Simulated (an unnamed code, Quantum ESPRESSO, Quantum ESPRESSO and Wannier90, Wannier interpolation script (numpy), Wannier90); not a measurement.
## free-standing square Fe monolayer, spacing 2.822 A: intrinsic Hall effects

How large a transverse current does the Berry curvature of free-standing square Fe monolayer, spacing 2.822 A drive, and how does it follow the filling?

Method: PBEsol, plane waves, spinors with spin–orbit coupling; Wannier interpolation, in Quantum ESPRESSO and Wannier90.

## Step 1: Starting point

The cell holds 1 atom: 1 Fe. Cell: a = 2.822 Å, b = 2.822 Å, c = 14.000 Å, α = 90.0°, β = 90.0°, γ = 90.0°. model lattice. Vacuum lies along c.

 

## Step 2: SCF on spinors

Anomalous and spin Hall currents need spin–orbit coupling here, so the states are spinors from the start. The run fixes the density and the energy scale for the windows of the Wannier step. With the coupling on, the direction of the moments lowers the symmetry and decides which components may be finite.

Starting order: parallel moments, majority spin along (0.00, 0.00, 1.00).

File scf.in:

```
&control
  calculation = 'scf', prefix = 'w', outdir = './tmp', pseudo_dir = './pseudo'
/
&system
  ibrav = 0, nat = 1, ntyp = 1
  ecutwfc = 77
  occupations = 'smearing', smearing = 'fd', degauss = 0.003675
  nbnd = 29
  noncolin = .true., lspinorb = .true.
  starting_magnetization(1) = 0.262, angle1(1) = 0.0000, angle2(1) = 0.0000
/
&electrons
  conv_thr = 1e-09, mixing_beta = 0.4, mixing_mode = 'plain', electron_maxstep = 100
/
CELL_PARAMETERS angstrom
 2.82200000 0.00000000 0.00000000
 0.00000000 2.82200000 0.00000000
 0.00000000 0.00000000 14.00000000
ATOMIC_SPECIES
 Fe 1.0 Fe.upf
ATOMIC_POSITIONS crystal
 Fe 0.00000000 0.00000000 0.50000000
K_POINTS automatic
 7 7 1 0 0 0
```

Launch:

```bash
> OMP_NUM_THREADS=1 mpirun -n 2 pw.x -nk 2 -in scf.in > scf.out
```

Log:

```text
[excerpt: banner, timings and solver notes left out]
Program PWSCF v.7.5 starts
     bravais-lattice index     =            0
     lattice parameter (alat)  =       5.3328  a.u.
     unit-cell volume          =     752.3824 (a.u.)^3
     number of atoms/cell      =            1
     number of atomic types    =            1
     number of electrons       =        16.00
     number of Kohn-Sham states=           29
     kinetic-energy cutoff     =      77.0000  Ry
     charge density cutoff     =     308.0000  Ry
     scf convergence threshold =      1.0E-09
     mixing beta               =       0.4000
     number of iterations used =            8  plain     mixing
     Exchange-correlation= PBESOL
                           (   1   4  10   8   0   0   0)
     Noncollinear calculation with spin-orbit
     celldm(1)=   5.332807  celldm(2)=   0.000000  celldm(3)=   0.000000
     celldm(4)=   0.000000  celldm(5)=   0.000000  celldm(6)=   0.000000
     crystal axes: (cart. coord. in units of alat)
               a(1) = (   1.000000   0.000000   0.000000 )
               a(2) = (   0.000000   1.000000   0.000000 )
               a(3) = (   0.000000   0.000000   4.961021 )
     reciprocal axes: (cart. coord. in units 2 pi/alat)
               b(1) = (  1.000000  0.000000  0.000000 )
               b(2) = (  0.000000  1.000000  0.000000 )
               b(3) = (  0.000000  0.000000  0.201571 )
     PseudoPot. # 1 for Fe read from file:
     ./pseudo/Fe.upf
     Pseudo is Norm-conserving + core correction, Zval = 16.0
     Generated using ONCVPSP code by D. R. Hamann
     atomic species   valence    mass     pseudopotential
     Fe               16.00     1.00000     Fe( 1.00)
     16 Sym. Ops., with inversion, found
   Cartesian axes
     site n.     atom                  positions (alat units)
         1        Fe     tau(   1) = (   0.0000000   0.0000000   2.4805103  )
     number of k points=    10  Fermi-Dirac smearing, width (Ry)=  0.0037
                       cart. coord. in units 2pi/alat
        k(    1) = (   0.0000000   0.0000000   0.0000000), wk =   0.0204082
        k(    2) = (   0.0000000   0.1428571   0.0000000), wk =   0.0816327
        k(    3) = (   0.0000000   0.2857143   0.0000000), wk =   0.0816327
        k(    4) = (   0.0000000   0.4285714   0.0000000), wk =   0.0816327
        k(    5) = (   0.1428571   0.1428571   0.0000000), wk =   0.0816327
        k(    6) = (   0.1428571   0.2857143   0.0000000), wk =   0.1632653
        k(    7) = (   0.1428571   0.4285714   0.0000000), wk =   0.1632653
        k(    8) = (   0.2857143   0.2857143   0.0000000), wk =   0.0816327
[... cut ...]
          k = 0.1429 0.4286 0.0000 (  8569 PWs)   bands (ev):
   -90.0388 -86.7766 -56.8138 -56.8030 -55.6380 -53.2276 -52.8804 -52.3504
    -4.7518  -4.6188  -4.2502  -4.0633  -3.8923  -2.4313  -1.9324  -1.4698
    -1.4083  -0.8168  -0.7003  -0.0358   1.6169   2.7861   2.9878   3.6471
     5.8601   5.8931   6.2542   6.5497   7.3183
          k = 0.2857 0.2857 0.0000 (  8578 PWs)   bands (ev):
   -90.0383 -86.7762 -56.8134 -56.8045 -55.6408 -53.2290 -52.8800 -52.3541
    -4.6764  -4.4492  -4.3624  -4.1943  -3.7815  -2.7014  -2.3878  -1.6185
    -1.2567  -1.2314  -0.7178  -0.5659   2.4466   3.1186   5.0853   5.1336
     5.5853   6.3213   6.3448   6.4305   6.5568
          k = 0.2857 0.4286 0.0000 (  8565 PWs)   bands (ev):
   -90.0365 -86.7742 -56.8133 -56.8121 -55.6507 -53.2394 -52.8784 -52.3653
    -4.7193  -4.5205  -4.4932  -4.2019  -3.4775  -2.1112  -1.7452  -1.2632
    -1.0748  -0.5554  -0.3216   0.7341   2.5808   3.4864   4.2472   4.9342
     6.9866   7.0226   7.3495   7.6759   8.3586
          k = 0.4286 0.4286 0.0000 (  8556 PWs)   bands (ev):
   -90.0348 -86.7722 -56.8218 -56.8109 -55.6605 -53.2492 -52.8768 -52.3768
    -5.0006  -4.4647  -4.4008  -4.3991  -2.9115  -2.3217  -1.6144  -1.5369
    -0.4521  -0.0783   1.4382   2.0858   3.2905   3.7990   6.0315   6.0646
     6.8169   7.2675   8.0806   8.5710   8.7516
     the Fermi energy is    -1.4834 ev
!    total energy              =    -250.17628634 Ry
     estimated scf accuracy    <          6.0E-10 Ry
     smearing contrib. (-TS)   =      -0.00137825 Ry
     internal energy E=F+TS    =    -250.17490808 Ry
     The total energy is F=E-TS. E is the sum of the following terms:
     one-electron contribution =    -550.63591022 Ry
     hartree contribution      =     273.29953425 Ry
     xc contribution           =     -35.00004064 Ry
     ewald contribution        =      62.16150853 Ry
     total magnetization       =     0.00     0.00     3.24 Bohr mag/cell
     absolute magnetization    =     3.32 Bohr mag/cell
     convergence has been achieved in  13 iterations
     XML data file, charge density, pseudopotentials, collected wavefunctions
     Called by init_run:
     Called by electrons:
     Called by c_bands:
     Called by *egterg:
     Called by h_psi:
                                        0.00s GPU  (     321 calls)
     General routines
     Parallel routines
=------------------------------------------------------------------------------=
   JOB DONE.
=------------------------------------------------------------------------------=
=------------------------------------------------------------------------------=
   JOB DONE.
=------------------------------------------------------------------------------=
```

Wall time 40 s (2 MPI ranks of Arm Neoverse V2, shared host).

Numbers from this step:

```
Fermi energy           : -1.483 eV
magnetization          : 0, 0, 3.24 μB
absolute magnetization : 3.32 μB
```

Spin moment in the sphere by atom:

| atom | x (μB) | y (μB) | z (μB) | size |
| --- | --- | --- | --- | --- |
| Fe1 | 0.00 | 0.00 | 3.20 | 3.20 |

The run ends ferromagnetic, in the typed pattern.

## Step 3: Reference path

A path that lies mostly off the mesh serves as the test of the interpolation.

File bands.in:

```
&control
  calculation = 'bands', prefix = 'w', outdir = './tmp', pseudo_dir = './pseudo', verbosity = 'low'
/
&system
  ibrav = 0, nat = 1, ntyp = 1
  ecutwfc = 77
  occupations = 'smearing', smearing = 'fd', degauss = 0.003675
  nbnd = 29
  noncolin = .true., lspinorb = .true.
  starting_magnetization(1) = 0.262, angle1(1) = 0.0000, angle2(1) = 0.0000
/
&electrons
  conv_thr = 1e-09, mixing_beta = 0.4, mixing_mode = 'plain', electron_maxstep = 100, diago_full_acc = .true.
/
CELL_PARAMETERS angstrom
 2.82200000 0.00000000 0.00000000
 0.00000000 2.82200000 0.00000000
 0.00000000 0.00000000 14.00000000
ATOMIC_SPECIES
 Fe 1.0 Fe.upf
ATOMIC_POSITIONS crystal
 Fe 0.00000000 0.00000000 0.50000000
K_POINTS crystal_b
4
 0.00000000 0.00000000 0.00000000 10
 0.00000000 0.50000000 0.00000000 10
 0.50000000 0.50000000 0.00000000 10
 0.00000000 0.00000000 0.00000000 10
```

Launch:

```bash
> OMP_NUM_THREADS=1 mpirun -n 2 pw.x -nk 2 -in bands.in > bands.out
```

Log:

```text
[excerpt: banner, timings and solver notes left out]
[banner, memory and clock lines left out]
     bravais-lattice index     =            0
     lattice parameter (alat)  =       5.3328  a.u.
     unit-cell volume          =     752.3824 (a.u.)^3
     number of atoms/cell      =            1
     number of atomic types    =            1
     number of electrons       =        16.00
     number of Kohn-Sham states=           29
     kinetic-energy cutoff     =      77.0000  Ry
     charge density cutoff     =     308.0000  Ry
     Exchange-correlation= PBESOL
[...]
-1.3154  -1.0116  -0.9349  -0.6886  -0.3188   0.0867   2.1533   2.2454
     3.2977   3.3320   3.6928   3.8754   6.7797
          k = 0.0000 0.0000 0.0000 (  8649 PWs)   bands (ev):
   -90.0452 -86.7837 -56.8187 -56.7730 -55.6049 -53.1920 -52.8862 -52.3123
    -6.2373  -5.6113  -4.7742  -4.7230  -3.8381  -3.7736  -3.4708  -2.3459
    -1.3439  -1.0683  -0.7479  -0.6965  -0.6352   0.1228   2.0612   2.1557
     3.1999   3.2299   3.6026   3.7896   6.6816
     XML data file, pseudopotentials, collected wavefunctions
                                        0.00s GPU  (     770 calls)
                                        0.00s GPU  (     770 calls)
```

Elapsed: 72 s, on 2 MPI ranks; 2.4 min of CPU time.

## Step 4: States on the Wannier mesh

This interface needs every point of a uniform mesh, without symmetry, and many empty states for the outer window.

File nscf.in:

```
&control
  calculation = 'nscf', prefix = 'w', outdir = './tmp', pseudo_dir = './pseudo', verbosity = 'low'
/
&system
  ibrav = 0, nat = 1, ntyp = 1
  ecutwfc = 77
  occupations = 'smearing', smearing = 'fd', degauss = 0.003675
  nbnd = 89
  noncolin = .true., lspinorb = .true.
  starting_magnetization(1) = 0.262, angle1(1) = 0.0000, angle2(1) = 0.0000
  nosym = .true., noinv = .true.
/
&electrons
  conv_thr = 1e-09, mixing_beta = 0.4, mixing_mode = 'plain', electron_maxstep = 100, diago_full_acc = .true.
/
CELL_PARAMETERS angstrom
 2.82200000 0.00000000 0.00000000
 0.00000000 2.82200000 0.00000000
 0.00000000 0.00000000 14.00000000
ATOMIC_SPECIES
 Fe 1.0 Fe.upf
ATOMIC_POSITIONS crystal
 Fe 0.00000000 0.00000000 0.50000000
K_POINTS crystal
25
 0.0000000000 0.0000000000 0.0000000000 0.04000000
 0.0000000000 0.2000000000 0.0000000000 0.04000000
 0.0000000000 0.4000000000 0.0000000000 0.04000000
 ... (the rest of the uniform mesh)
```

Launch:

```bash
> OMP_NUM_THREADS=1 mpirun -n 2 pw.x -nk 2 -in nscf.in > nscf.out
```

Log:

```text
[excerpt: banner, timings and solver notes left out]
[banner, memory and clock lines left out]
     bravais-lattice index     =            0
     lattice parameter (alat)  =       5.3328  a.u.
     unit-cell volume          =     752.3824 (a.u.)^3
     number of atoms/cell      =            1
     number of atomic types    =            1
     number of electrons       =        16.00
     number of Kohn-Sham states=           89
     kinetic-energy cutoff     =      77.0000  Ry
     charge density cutoff     =     308.0000  Ry
[...]
19.0704  19.5552  19.5922  19.6464  19.6814  19.6834  19.7489  19.8063
    20.0474  20.2710  20.2949  20.3646  20.6247  20.8849  22.2634  22.7743
    23.1797  23.4732  24.2926  24.6351  24.7134  24.7757  24.7994  24.8171
    25.0091  25.1506  25.6598  25.7377  26.3348  26.4680  26.7342  26.8479
    26.9566
     the Fermi energy is    -1.5206 ev
     (compare with:    -1.4834 eV, computed in scf)
     XML data file, pseudopotentials, collected wavefunctions
                                        0.00s GPU  (     677 calls)
                                        0.00s GPU  (     677 calls)
```

It took 4.4 min on 2 MPI ranks.

## Step 5: Overlaps, projections and spin matrices

Overlaps between neighbouring points give spreads and the position operator; the spin matrices serve the spin current.

File pw2wan.in:

```
&inputpp
  outdir = './tmp', prefix = 'w', seedname = 'w'
  write_mmn = .true., write_amn = .true., write_spn = .true., spn_formatted = .true.
/
```

Launch:

```bash
> OMP_NUM_THREADS=1 mpirun -n 2 pw2wannier90.x -in pw2wan.in > pw2wannier90.out
```

Log:

```text
[excerpt: banner, timings and solver notes left out]
[banner, memory and clock lines left out]
     Reading nscf_save data
     ./tmp/w.save/
     IMPORTANT: XC functional enforced from input :
     Exchange-correlation= PBESOL
                           (   1   4  10   8   0   0   0)
     Any further DFT definition will be discarded
     Please, verify this is what you really want
     Reading collected, re-writing distributed wavefunctions
      Spin CASE ( non-collinear )
  Wannier mode is: standalone
  -----------------
  *** Reading nnkp
  -----------------
[...]
0.000000    0.000000    2.480510  1  1  1    1.000000
[... cut ...]
  *** Compute  A projections
  Number of local k points =       25
  AMN calculated
  ---------------
  *** Compute  M
  ---------------
  Number of local k points =       25
  MMN calculated
  ------------------
  *** Compute  Spin
  ------------------
  Number of local k points =       25
  SPIN calculated
  *** Orbital terms are not computed
  *** SHC terms are not computed
  ----------------
  *** Write bands
  ----------------
  *** Plot info is not printed
  *** Parity info is not printed
  ------------
  *** Stop pp
  ------------
     Internal routines:
     Internal routines:
```

Run time: 38 s. Hardware: 2 MPI ranks.

## Step 6: Wannier90

The subspace is chosen for smoothness across the zone with the frozen states kept; with no localisation steps the functions are the projections of the trial orbitals on that subspace.

File w.win:

```
num_wann = 18
num_bands = 81
exclude_bands = 1-8
dis_win_max = 24.86
dis_froz_max = 1.52
dis_num_iter = 100
dis_conv_tol = 1e-7
dis_mix_ratio = 0.8
num_iter = 0
conv_tol = 1e-6
conv_window = 4
num_print_cycles = 50
guiding_centres = true
spinors = true
spn_formatted = true
write_u_matrices = true
begin projections
f=0.000000,0.000000,0.500000:s;p;d
end projections
begin unit_cell_cart
ang
 2.82200000 0.00000000 0.00000000
 0.00000000 2.82200000 0.00000000
 0.00000000 0.00000000 14.00000000
end unit_cell_cart
begin atoms_frac
Fe 0.00000000 0.00000000 0.50000000
end atoms_frac
mp_grid = 5 5 1
begin kpoints
 0.0000000000 0.0000000000 0.0000000000
 0.0000000000 0.2000000000 0.0000000000
 0.0000000000 0.4000000000 0.0000000000
 ... (the rest of the uniform mesh)
end kpoints
```

Launch:

```bash
> OMP_NUM_THREADS=1 mpirun -n 2 wannier90.x w > wannier90.out
```

Log:

```text
[excerpt: banners, tables of k-points and intermediate centres left out]
                                    SYSTEM
                                    ------
                              Lattice Vectors (Ang)
                    a_1     2.822000   0.000000   0.000000
                    a_2     0.000000   2.822000   0.000000
                    a_3     0.000000   0.000000  14.000000
                   Unit Cell Volume:     111.49158  (Ang^3)
                        Reciprocal-Space Vectors (Ang^-1)
                    b_1     2.226501   0.000000   0.000000
                    b_2     0.000000   2.226501   0.000000
                    b_3     0.000000   0.000000   0.448799
 *----------------------------------------------------------------------------*
 |   Site       Fractional Coordinate          Cartesian Coordinate (Ang)     |
 +----------------------------------------------------------------------------+
 | fe   1   0.00000   0.00000   0.50000   |    0.00000   0.00000   7.00000    |
 *----------------------------------------------------------------------------*
                                ------------
                                K-POINT GRID
                                ------------
             Grid size =  5 x  5 x  1      Total points =   25
 *---------------------------------- MAIN ------------------------------------*
 |  Number of Wannier Functions               :                18             |
 |  Number of Objective Wannier Functions     :                18             |
 |  Number of input Bloch states              :                81             |
 |  Output verbosity (1=low, 5=high)          :                 1             |
[... cut ...]
 |  Iter     Omega_I(i-1)      Omega_I(i)      Delta (frac.)    Time   |<-- DIS
 +---------------------------------------------------------------------+<-- DIS
[... further iterations ...]
             <<<      Delta < 1.000E-07  over  3 iterations     >>>
             <<< Disentanglement convergence criteria satisfied >>>
        Final Omega_I    16.27801205 (Ang^2)
 +----------------------------------------------------------------------------+
 Writing checkpoint file w.chk... done
 *------------------------------- WANNIERISE ---------------------------------*
[... further iterations ...]
 | Iter  Delta Spread     RMS Gradient      Spread (Ang^2)            |<-- CONV
 +--------------------------------------------------------------------+<-- CONV
 Initial State
      0     0.260E+02     0.0000000000       26.0195831033             <-- CONV
 Final State
  WF centre and spread    1  (  0.000000,  0.000000,  7.000000 )     2.05835477
  WF centre and spread    2  (  0.000000,  0.000000,  7.000000 )     2.13252548
  WF centre and spread    3  ( -0.000000, -0.000000,  7.000000 )     3.12433407
  WF centre and spread    4  ( -0.000000, -0.000000,  7.000000 )     3.37609542
  WF centre and spread    5  (  0.000000,  0.000000,  7.000000 )     2.29933741
  WF centre and spread    6  (  0.000000,  0.000000,  7.000000 )     2.39730887
  WF centre and spread    7  ( -0.000000,  0.000000,  7.000000 )     2.29933741
  WF centre and spread    8  ( -0.000000,  0.000000,  7.000000 )     2.39730887
  WF centre and spread    9  ( -0.000000,  0.000000,  7.000000 )     0.53757760
  WF centre and spread   10  (  0.000000, -0.000000,  7.000000 )     0.69587046
  WF centre and spread   11  ( -0.000000, -0.000000,  7.000000 )     0.53766889
  WF centre and spread   12  ( -0.000000, -0.000000,  7.000000 )     0.66106533
  WF centre and spread   13  (  0.000000,  0.000000,  7.000000 )     0.53766889
  WF centre and spread   14  (  0.000000,  0.000000,  7.000000 )     0.66106533
  WF centre and spread   15  ( -0.000000, -0.000000,  7.000000 )     0.54463849
  WF centre and spread   16  (  0.000000, -0.000000,  7.000000 )     0.58017529
  WF centre and spread   17  ( -0.000000,  0.000000,  7.000000 )     0.54043987
  WF centre and spread   18  (  0.000000, -0.000000,  7.000000 )     0.63881066
  Sum of centres and spreads (  0.000000,  0.000000,126.000000 )    26.01958310
         Spreads (Ang^2)       Omega I      =    16.278012048
        ================       Omega D      =     0.000024398
                               Omega OD     =     9.741546656
    Final Spread (Ang^2)       Omega Total  =    26.019583103
 Writing checkpoint file w.chk... done
 *---------------------------------------------------------------------------*
 |                               PLOTTING                                    |
 *---------------------------------------------------------------------------*
 All done: wannier90 exiting
```

Numbers from this step:

| Quantity | Value |
| --- | --- |
| gauge-invariant spread | 16.28 Å² |
| diagonal spread | 2.44e-5 Å² |
| off-diagonal spread | 9.742 Å² |
| total spread | 26.02 Å² |

(Part 1 of 3 ends here.)

[Logs and program files are shortened in this print: banners, set-up blocks, solver, clock and traceback lines can be left out without a mark of their own.]

[Logs are printed without paths, hosts, clocks, repeated set-up lines and the standing remarks that a program may print on its own settings, such as how far it seeks lower states.]

[Hosts, paths, dates, database ids (printed as entryN), source tags and the programs' standing remarks are cut or masked in the printed files.]

[Where a cell is said to come from a database of computed structures, the database is the Materials Project.]

[Lattice constants of own cells that a recipe calls measured were typed without a cited source.]
